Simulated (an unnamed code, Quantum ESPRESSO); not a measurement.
# Work function of Ru(0001), 4 layers, one monolayer of Si on top sites, part 2 of 4

How much energy does it take to lift an electron out of Ru(0001), 4 layers, one monolayer of Si on top sites, and how far do the settings matter?

Quantum ESPRESSO 7.5; plane-wave DFT, PBE, GBRV ultrasoft pseudopotentials; geometry and cross-check by the unnamed code with PAW datasets.

So far. Step 2 (Geometry from the unnamed code): The relaxation lowers the energy by 13 meV an atom. Held were the atoms numbered 1 and 2; the forces quoted are those on the free ones.

**3. SCF with pw.x**

A dipole correction (tefield, dipfield, eamp = 0) lets each face keep its own vacuum level; its ramp sits in the vacuum at emaxpos, and symmetry is switched off.

Level of this step: plane-wave DFT, PBE, GBRV ultrasoft pseudopotentials (Quantum ESPRESSO 7.5).

The input, scf.in:

```
&control
  prefix = 'scf'
  outdir = './out'
  pseudo_dir = './pseudo'
  calculation = 'scf'
  tprnfor = .true.
  tefield = .true.
  dipfield = .true.
/
&system
  ibrav = 0
  nat = 5
  ntyp = 2
  ecutwfc = 40
  ecutrho = 200
  occupations = 'smearing'
  smearing = 'mv'
  degauss = 0.02
  edir = 3
  emaxpos = 0.97
  eopreg = 0.04
  eamp = 0.0
/
&electrons
  conv_thr = 1e-07
  mixing_beta = 0.4
  electron_maxstep = 120
  mixing_mode = 'local-TF'
/
ATOMIC_SPECIES
  Ru  101.0700  ru_pbe_v1.2.uspp.F.UPF
  Si  28.0850  si_pbe_v1.uspp.F.UPF
CELL_PARAMETERS angstrom
  2.69999999998962 0.00000000000000 0.00000000000000
  1.34999999999481 2.33826859020899 0.00000000000000
  0.00000000000000 0.00000000000000 25.41520000000000
ATOMIC_POSITIONS crystal
  Ru  0.666666666667 0.666666666667 0.326576222100
  Ru  0.000000000000 0.000000000000 0.410714847800
  Ru  0.666666666667 0.666666666667 0.494684317507
  Ru  -0.000000000000 0.000000000000 0.578498224292
  Si  -0.000000000000 0.000000000000 0.673705109655
K_POINTS automatic
  12 12 1 0 0 0
```

The run is started by

```console
> OMP_NUM_THREADS=1 mpirun -n 4 pw.x -nk 4 -in scf.in > scf.out
```

Output:

```text
Program PWSCF v.7.5 starts
[citation notice left out]

     Parallel version (MPI & OpenMP), running on       4 processor cores
     Number of MPI processes:                 4
     Threads/MPI process:                     1

     MPI processes distributed on     1 nodes
[...]
Current dimensions of program PWSCF are:
     Max number of different atomic species (ntypx) = 10
     Max number of k-points (npk) =  40000
     Max angular momentum in pseudopotentials (lmaxx) =  4
     Presently no symmetry can be used with electric field

     K-points division:     npool     =       4
     Subspace diagonalization in iterative solution of the eigenvalue problem:
     a serial algorithm will be used

     G-vector sticks info
     --------------------
     sticks:   dense  smooth     PW     G-vecs:    dense   smooth      PW
     Sum         361     295     97                51901    37003    7457

     Using Slab Decomposition

     bravais-lattice index     =            0
     lattice parameter (alat)  =       5.1023  a.u.
     unit-cell volume          =    1082.8001 (a.u.)^3
     number of atoms/cell      =            5
     number of atomic types    =            2
     number of electrons       =        68.00
     number of Kohn-Sham states=           41
     kinetic-energy cutoff     =      40.0000  Ry
     charge density cutoff     =     200.0000  Ry
     scf convergence threshold =      1.0E-07
     mixing beta               =       0.4000
     number of iterations used =            8  local-TF  mixing
     Exchange-correlation= SLA  PW   PBE  PBE
                           (   1   4   3   4   0   0   0)

[...]
PseudoPot. # 1 for Ru read from file:
     ./pseudo/ru_pbe_v1.2.uspp.F.UPF
     Pseudo is Ultrasoft + core correction, Zval = 16.0
     Generated by new atomic code, or converted to UPF format
     Using radial grid of  967 points,  6 beta functions with:
                l(1) =   0
                l(2) =   0
                l(3) =   1
                l(4) =   1
                l(5) =   2
                l(6) =   2
     Q(r) pseudized with  8 coefficients,  rinner =    1.300   1.300   1.300
                                                       1.300   1.300

     PseudoPot. # 2 for Si read from file:
     ./pseudo/si_pbe_v1.uspp.F.UPF
     Pseudo is Ultrasoft + core correction, Zval =  4.0
     Generated by new atomic code, or converted to UPF format
     Using radial grid of  899 points,  6 beta functions with:
                l(1) =   0
                l(2) =   0
                l(3) =   1
                l(4) =   1
                l(5) =   2
                l(6) =   2
     Q(r) pseudized with  8 coefficients,  rinner =    0.900   0.900   0.900
                                                       0.900   0.900

[...]
Dipole               -2.6475 Ry au,         -6.7293 Debye
        Dipole field         -0.0307 Ry au,

        Potential amp.        2.8333 Ry
        Total length         46.1067 bohr

     Starting wfcs are   56 randomized atomic wfcs

     Self-consistent Calculation

     iteration #  1     ecut=    40.00 Ry     beta= 0.40
     Davidson diagonalization with overlap
     ethr =  1.00E-02,  avg # of iterations = 10.3

     negative rho (up, down):  6.705E-01 0.000E+00

     Adding external electric field

     Computed dipole along edir(3) :
        Dipole               12.0536 Ry au,         30.6372 Debye
        Dipole field          0.1399 Ry au,

        Potential amp.      -12.8995 Ry
        Total length         46.1067 bohr

     total energy              =    -702.43492519 Ry
     estimated scf accuracy    <    1443.49847458 Ry

     iteration #  2     ecut=    40.00 Ry     beta= 0.40
[...]
c_bands:  4 eigenvalues not converged
     c_bands:  3 eigenvalues not converged
     c_bands:  3 eigenvalues not converged
     c_bands:  1 eigenvalues not converged
     c_bands:  2 eigenvalues not converged
     c_bands:  3 eigenvalues not converged
     c_bands:  5 eigenvalues not converged
     c_bands:  1 eigenvalues not converged
     c_bands:  2 eigenvalues not converged
     c_bands:  1 eigenvalues not converged
     c_bands:  1 eigenvalues not converged
     c_bands:  3 eigenvalues not converged
     c_bands:  3 eigenvalues not converged
[...]
negative rho (up, down):  6.121E-01 0.000E+00

[...]
Dipole               -6.5294 Ry au,        -16.5962 Debye
[...]
total energy              =    -532.28292955 Ry
     estimated scf accuracy    <   11774.75155779 Ry

[...]
iteration #119     ecut=    40.00 Ry     beta= 0.40
[...]
negative rho (up, down):  1.713E+00 0.000E+00

[...]
Dipole              -35.7619 Ry au,        -90.8977 Debye
[...]
total energy              =    -858.03976635 Ry
     estimated scf accuracy    <     136.99601853 Ry

     iteration #120     ecut=    40.00 Ry     beta= 0.40
[...]
negative rho (up, down):  1.951E+00 0.000E+00

[...]
Dipole              -39.8936 Ry au,       -101.3995 Debye
[...]
total energy              =    -875.95623506 Ry
     estimated scf accuracy    <      88.73518171 Ry

     End of self-consistent calculation

     convergence NOT achieved after 120 iterations: stopping

[...]
=------------------------------------------------------------------------------=
   JOB DONE.
=------------------------------------------------------------------------------=
[key lines of the parts left out:]
Dipole field         -0.4630 Ry au,
```

The run ended without convergence. The estimated SCF accuracy went from 1.44e+03 Ry in the first cycle kept to 24.2 Ry at best and 88.7 Ry in the last.

More iterations help only where the error still falls; otherwise the mixing, the start or the set-up has to change.

**4. Ground state: open boundaries by the effective screening medium**

Open boundaries by another road: assume_isolated = 'esm' with bc1, the slab centred on z = 0.

The input, esm.in:

```
&control
  prefix = 'esm'
  outdir = './out'
  pseudo_dir = './pseudo'
  calculation = 'scf'
  tprnfor = .true.
/
&system
  ibrav = 0
  nat = 5
  ntyp = 2
  ecutwfc = 40
  ecutrho = 200
  occupations = 'smearing'
  smearing = 'mv'
  degauss = 0.02
  assume_isolated = 'esm'
  esm_bc = 'bc1'
/
&electrons
  conv_thr = 1e-07
  mixing_beta = 0.4
  electron_maxstep = 120
  mixing_mode = 'local-TF'
/
ATOMIC_SPECIES
  Ru  101.0700  ru_pbe_v1.2.uspp.F.UPF
  Si  28.0850  si_pbe_v1.uspp.F.UPF
CELL_PARAMETERS angstrom
  2.69999999998962 0.00000000000000 0.00000000000000
  1.34999999999481 2.33826859020899 0.00000000000000
  0.00000000000000 0.00000000000000 25.41520000000000
ATOMIC_POSITIONS crystal
  Ru  0.666666666667 0.666666666667 -0.173564443777
  Ru  0.000000000000 0.000000000000 -0.089425818077
  Ru  0.666666666667 0.666666666667 -0.005456348371
  Ru  -0.000000000000 0.000000000000 0.078357558415
  Si  -0.000000000000 0.000000000000 0.173564443777
K_POINTS automatic
  12 12 1 0 0 0
```

The run is started by

```console
> OMP_NUM_THREADS=1 mpirun -n 4 pw.x -nk 4 -in esm.in > esm.out
```

Output:

```text
[banner, memory and clock lines left out]
Program PWSCF v.7.5 starts
[citation notice left out]

[...]
Message from routine setup:
[...]
bravais-lattice index     =            0
     lattice parameter (alat)  =       5.1023  a.u.
     unit-cell volume          =    1082.8001 (a.u.)^3
     number of atoms/cell      =            5
     number of atomic types    =            2
     number of electrons       =        68.00
     number of Kohn-Sham states=           41
     kinetic-energy cutoff     =      40.0000  Ry
     charge density cutoff     =     200.0000  Ry
     scf convergence threshold =      1.0E-07
     mixing beta               =       0.4000
     number of iterations used =            8  local-TF  mixing
     Exchange-correlation= SLA  PW   PBE  PBE
                           (   1   4   3   4   0   0   0)

     Effective Screening Medium Method
     Boundary Conditions: Vacuum-Slab-Vacuum
     total charge in unit cell        =   0.0000
     grid points for fit at edges     =        4

[...]
PseudoPot. # 1 for Ru read from file:
     ./pseudo/ru_pbe_v1.2.uspp.F.UPF
     Pseudo is Ultrasoft + core correction, Zval = 16.0
     Generated by new atomic code, or converted to UPF format
     Using radial grid of  967 points,  6 beta functions with:
                l(1) =   0
                l(2) =   0
                l(3) =   1
                l(4) =   1
                l(5) =   2
                l(6) =   2
     Q(r) pseudized with  8 coefficients,  rinner =    1.300   1.300   1.300
                                                       1.300   1.300

     PseudoPot. # 2 for Si read from file:
     ./pseudo/si_pbe_v1.uspp.F.UPF
     Pseudo is Ultrasoft + core correction, Zval =  4.0
     Generated by new atomic code, or converted to UPF format
     Using radial grid of  899 points,  6 beta functions with:
                l(1) =   0
                l(2) =   0
                l(3) =   1
                l(4) =   1
                l(5) =   2
                l(6) =   2
     Q(r) pseudized with  8 coefficients,  rinner =    0.900   0.900   0.900
                                                       0.900   0.900

     atomic species   valence    mass     pseudopotential
     Ru               16.00   101.07000     Ru( 1.00)
     Si                4.00    28.08500     Si( 1.00)

      6 Sym. Ops. (no inversion) found

[...]
number of k points=    19  Marzari-Vanderbilt smearing, width (Ry)=  0.0200
[...]
Dense  grid:    51901 G-vectors     FFT dimensions: (  24,  24, 225)

     Smooth grid:    37003 G-vectors     FFT dimensions: (  24,  24, 200)

     Initial potential from superposition of free atoms

     starting charge      63.9993, renormalised to      68.0000

     negative rho (up, down):  3.232E-01 0.000E+00
     Starting wfcs are   56 randomized atomic wfcs

     Self-consistent Calculation

     iteration #  1     ecut=    40.00 Ry     beta= 0.40
     Davidson diagonalization with overlap
     c_bands:  5 eigenvalues not converged
     c_bands:  4 eigenvalues not converged
     c_bands:  4 eigenvalues not converged
     c_bands:  4 eigenvalues not converged
     ethr =  1.00E-02,  avg # of iterations = 19.7

     negative rho (up, down):  4.645E-01 0.000E+00

     total energy              =    -751.09130121 Ry
     estimated scf accuracy    <     646.52344329 Ry

     iteration #  2     ecut=    40.00 Ry     beta= 0.40
[...]
c_bands:  4 eigenvalues not converged
     c_bands:  1 eigenvalues not converged
     c_bands:  5 eigenvalues not converged
     c_bands:  4 eigenvalues not converged
[...]
negative rho (up, down):  4.572E-01 0.000E+00

[...]
total energy              =    -740.57950834 Ry
     estimated scf accuracy    <     591.24222142 Ry

     iteration #  3     ecut=    40.00 Ry     beta= 0.40
[...]
negative rho (up, down):  5.303E-01 0.000E+00

[...]
total energy              =    -797.86393723 Ry
     estimated scf accuracy    <     399.20869346 Ry

     iteration #  4     ecut=    40.00 Ry     beta= 0.40
[...]
negative rho (up, down):  9.145E-01 0.000E+00

[...]
total energy              =    -794.55860621 Ry
     estimated scf accuracy    <     399.95839765 Ry

     iteration #  5     ecut=    40.00 Ry     beta= 0.40
[...]
negative rho (up, down):  5.697E-01 0.000E+00

[...]
total energy              =    -786.11874440 Ry
     estimated scf accuracy    <     222.01975463 Ry

     iteration #  6     ecut=    40.00 Ry     beta= 0.40
[...]
negative rho (up, down):  9.179E-01 0.000E+00

[...]
total energy              =    -776.65752980 Ry
     estimated scf accuracy    <     350.18684618 Ry

[...]
iteration # 79     ecut=    40.00 Ry     beta= 0.40
[...]
negative rho (up, down):  3.161E-01 0.000E+00

[...]
total energy              =    -786.48839942 Ry
     estimated scf accuracy    <       0.00000063 Ry

     iteration # 80     ecut=    40.00 Ry     beta= 0.40
[...]
negative rho (up, down):  3.161E-01 0.000E+00

[...]
total energy              =    -786.48828709 Ry
     estimated scf accuracy    <       0.00000017 Ry

     iteration # 81     ecut=    40.00 Ry     beta= 0.40
[...]
negative rho (up, down):  3.161E-01 0.000E+00

[...]
total energy              =    -786.48823996 Ry
     estimated scf accuracy    <       0.00000012 Ry

     iteration # 82     ecut=    40.00 Ry     beta= 0.40
[...]
negative rho (up, down):  3.161E-01 0.000E+00

[...]
End of self-consistent calculation

          k = 0.0000 0.0000 0.0000 (  4609 PWs)   bands (ev):

   -77.9779 -77.8391 -77.5048 -77.4361 -48.3112 -47.8597 -47.5204 -47.5204
   -47.4058 -47.4058 -47.3817 -47.2412 -47.0775 -47.0775 -46.9923 -46.9923
   -16.2678 -12.2450 -11.0889 -10.6859 -10.3352  -8.8347  -7.5319  -7.5319
    -7.3723  -7.3723  -7.3262  -7.1576  -6.8195  -6.8195  -6.6643  -6.6643
    -5.7721  -5.5573  -5.5573  -4.5829  -4.5829  -3.9574  -3.8186  -3.8186
    -3.5628

          k = 0.0000 0.0962 0.0000 (  4591 PWs)   bands (ev):

   -77.9692 -77.8326 -77.4981 -77.4293 -48.2936 -47.8627 -47.5665 -47.5350
   -47.4810 -47.4168 -47.3501 -47.2498 -47.1243 -47.0890 -47.0407 -47.0040
   -16.0871 -11.9982 -10.8559 -10.4760 -10.0922  -8.7507  -7.7631  -7.6352
    -7.4991  -7.3487  -7.2124  -7.1346  -6.8849  -6.7726  -6.6488  -6.4985
    -6.0704  -5.6754  -5.6229  -4.9493  -4.6444  -4.4771  -3.8261  -3.5008
    -3.4876

[...]
the Fermi energy is    -4.7229 ev

!    total energy              =    -786.48820142 Ry
     estimated scf accuracy    <       0.00000006 Ry
     smearing contrib. (-TS)   =      -0.00008676 Ry
     internal energy E=F+TS    =    -786.48811467 Ry

     The total energy is F=E-TS. E is the sum of the following terms:
     one-electron contribution =   14943.25657190 Ry
     hartree contribution      =   -7490.46850639 Ry
     xc contribution           =    -107.90760134 Ry
     ewald contribution        =   -8131.36857884 Ry

     convergence has been achieved in  82 iterations

     negative rho (up, down):  3.161E-01 0.000E+00

     Forces acting on atoms (cartesian axes, Ry/au):

     atom    1 type  1   force =     0.00000000    0.00000000    0.01540189
     atom    2 type  1   force =     0.00000000    0.00000000   -0.01372270
     atom    3 type  1   force =     0.00000000    0.00000000   -0.00111598
     atom    4 type  1   force =     0.00000000    0.00000000   -0.00041434
     atom    5 type  2   force =     0.00000000    0.00000000   -0.00039499

     Total force =     0.020666     Total SCF correction =     0.002724
     SCF correction compared to forces is large: reduce conv_thr to get better values

[...]
```

Read from the output:

```
free energy                                                    : -10700.7171 eV
Fermi energy                                                   : -4.723 eV
vacuum line at the lower end of the cell, over the Fermi level : 5.114 eV
vacuum line at the upper end of the cell, over the Fermi level : 4.331 eV
```

Electrostatic potential energy of an electron; zero at the Fermi level. Potential energy, planar mean against z:

z (Å), potential energy, planar mean (eV) and a bar from the least value:
```
    -12.5        5.1 ##############################
    -12.0        5.1 ##############################
    -11.5        5.1 ##############################
    -11.0        5.1 ##############################
    -10.5        5.1 ##############################
    -10.0        5.1 ##############################
     -9.5        5.1 ##############################
     -9.0        5.1 ##############################
     -8.5        5.1 ##############################
     -8.0        5.1 ##############################
     -7.5        5.1 ##############################
     -7.0        5.0 ##############################
     -6.5        4.8 ##############################
     -6.0        4.0 #############################
     -5.5        1.1 ############################
     -5.0      -11.2 #####################
     -4.5      -46.8 #
     -4.0      -23.7 ##############
     -3.5       -2.6 ##########################
     -3.0       -6.5 #######################
     -2.5      -39.7 #####
     -2.0      -35.9 #######
     -1.5       -5.3 ########################
     -1.0       -3.6 #########################
     -0.5      -27.9 ###########
      0.0      -45.3 ##
      0.5       -9.5 ######################
      1.0       -2.2 ##########################
      1.5      -17.6 #################
      2.0      -48.4 
      2.5      -16.5 ##################
      3.0       -0.3 ###########################
      3.5       -0.8 ###########################
      4.0      -11.8 #####################
      4.5      -17.2 #################
      5.0       -7.2 #######################
      5.5        1.1 ############################
      6.0        3.5 #############################
      6.5        4.1 #############################
      7.0        4.3 ##############################
      7.5        4.3 ##############################
      8.0        4.3 ##############################
      8.5        4.3 ##############################
      9.0        4.3 ##############################
      9.5        4.3 ##############################
     10.0        4.3 ##############################
     10.5        4.3 ##############################
     11.0        4.3 ##############################
     11.5        4.3 ##############################
     12.0        4.3 ##############################
     12.5        4.3 ##############################
```

The vacuum levels are read from the outermost 0.7 Å of the cell on either side.

The run needed 82 iterations to bring the estimated error under 1e-07 Ry; the largest force on any atom, held or free, is 0.40 eV/Å.

[end of part 2 of 4]

[Logs are printed without paths, hosts, clocks, repeated set-up lines and the standing remarks that a program may print on its own settings, such as how far it seeks lower states.]

[Hosts, paths, dates, database ids (printed as entryN), source tags and the programs' standing remarks are cut or masked in the printed files.]

[Maps of the electrostatic potential energy from the unnamed code leave out the sawtooth potential of an applied field or a dipole correction, so their vacuum need not be flat; planar profiles and work functions include it.]
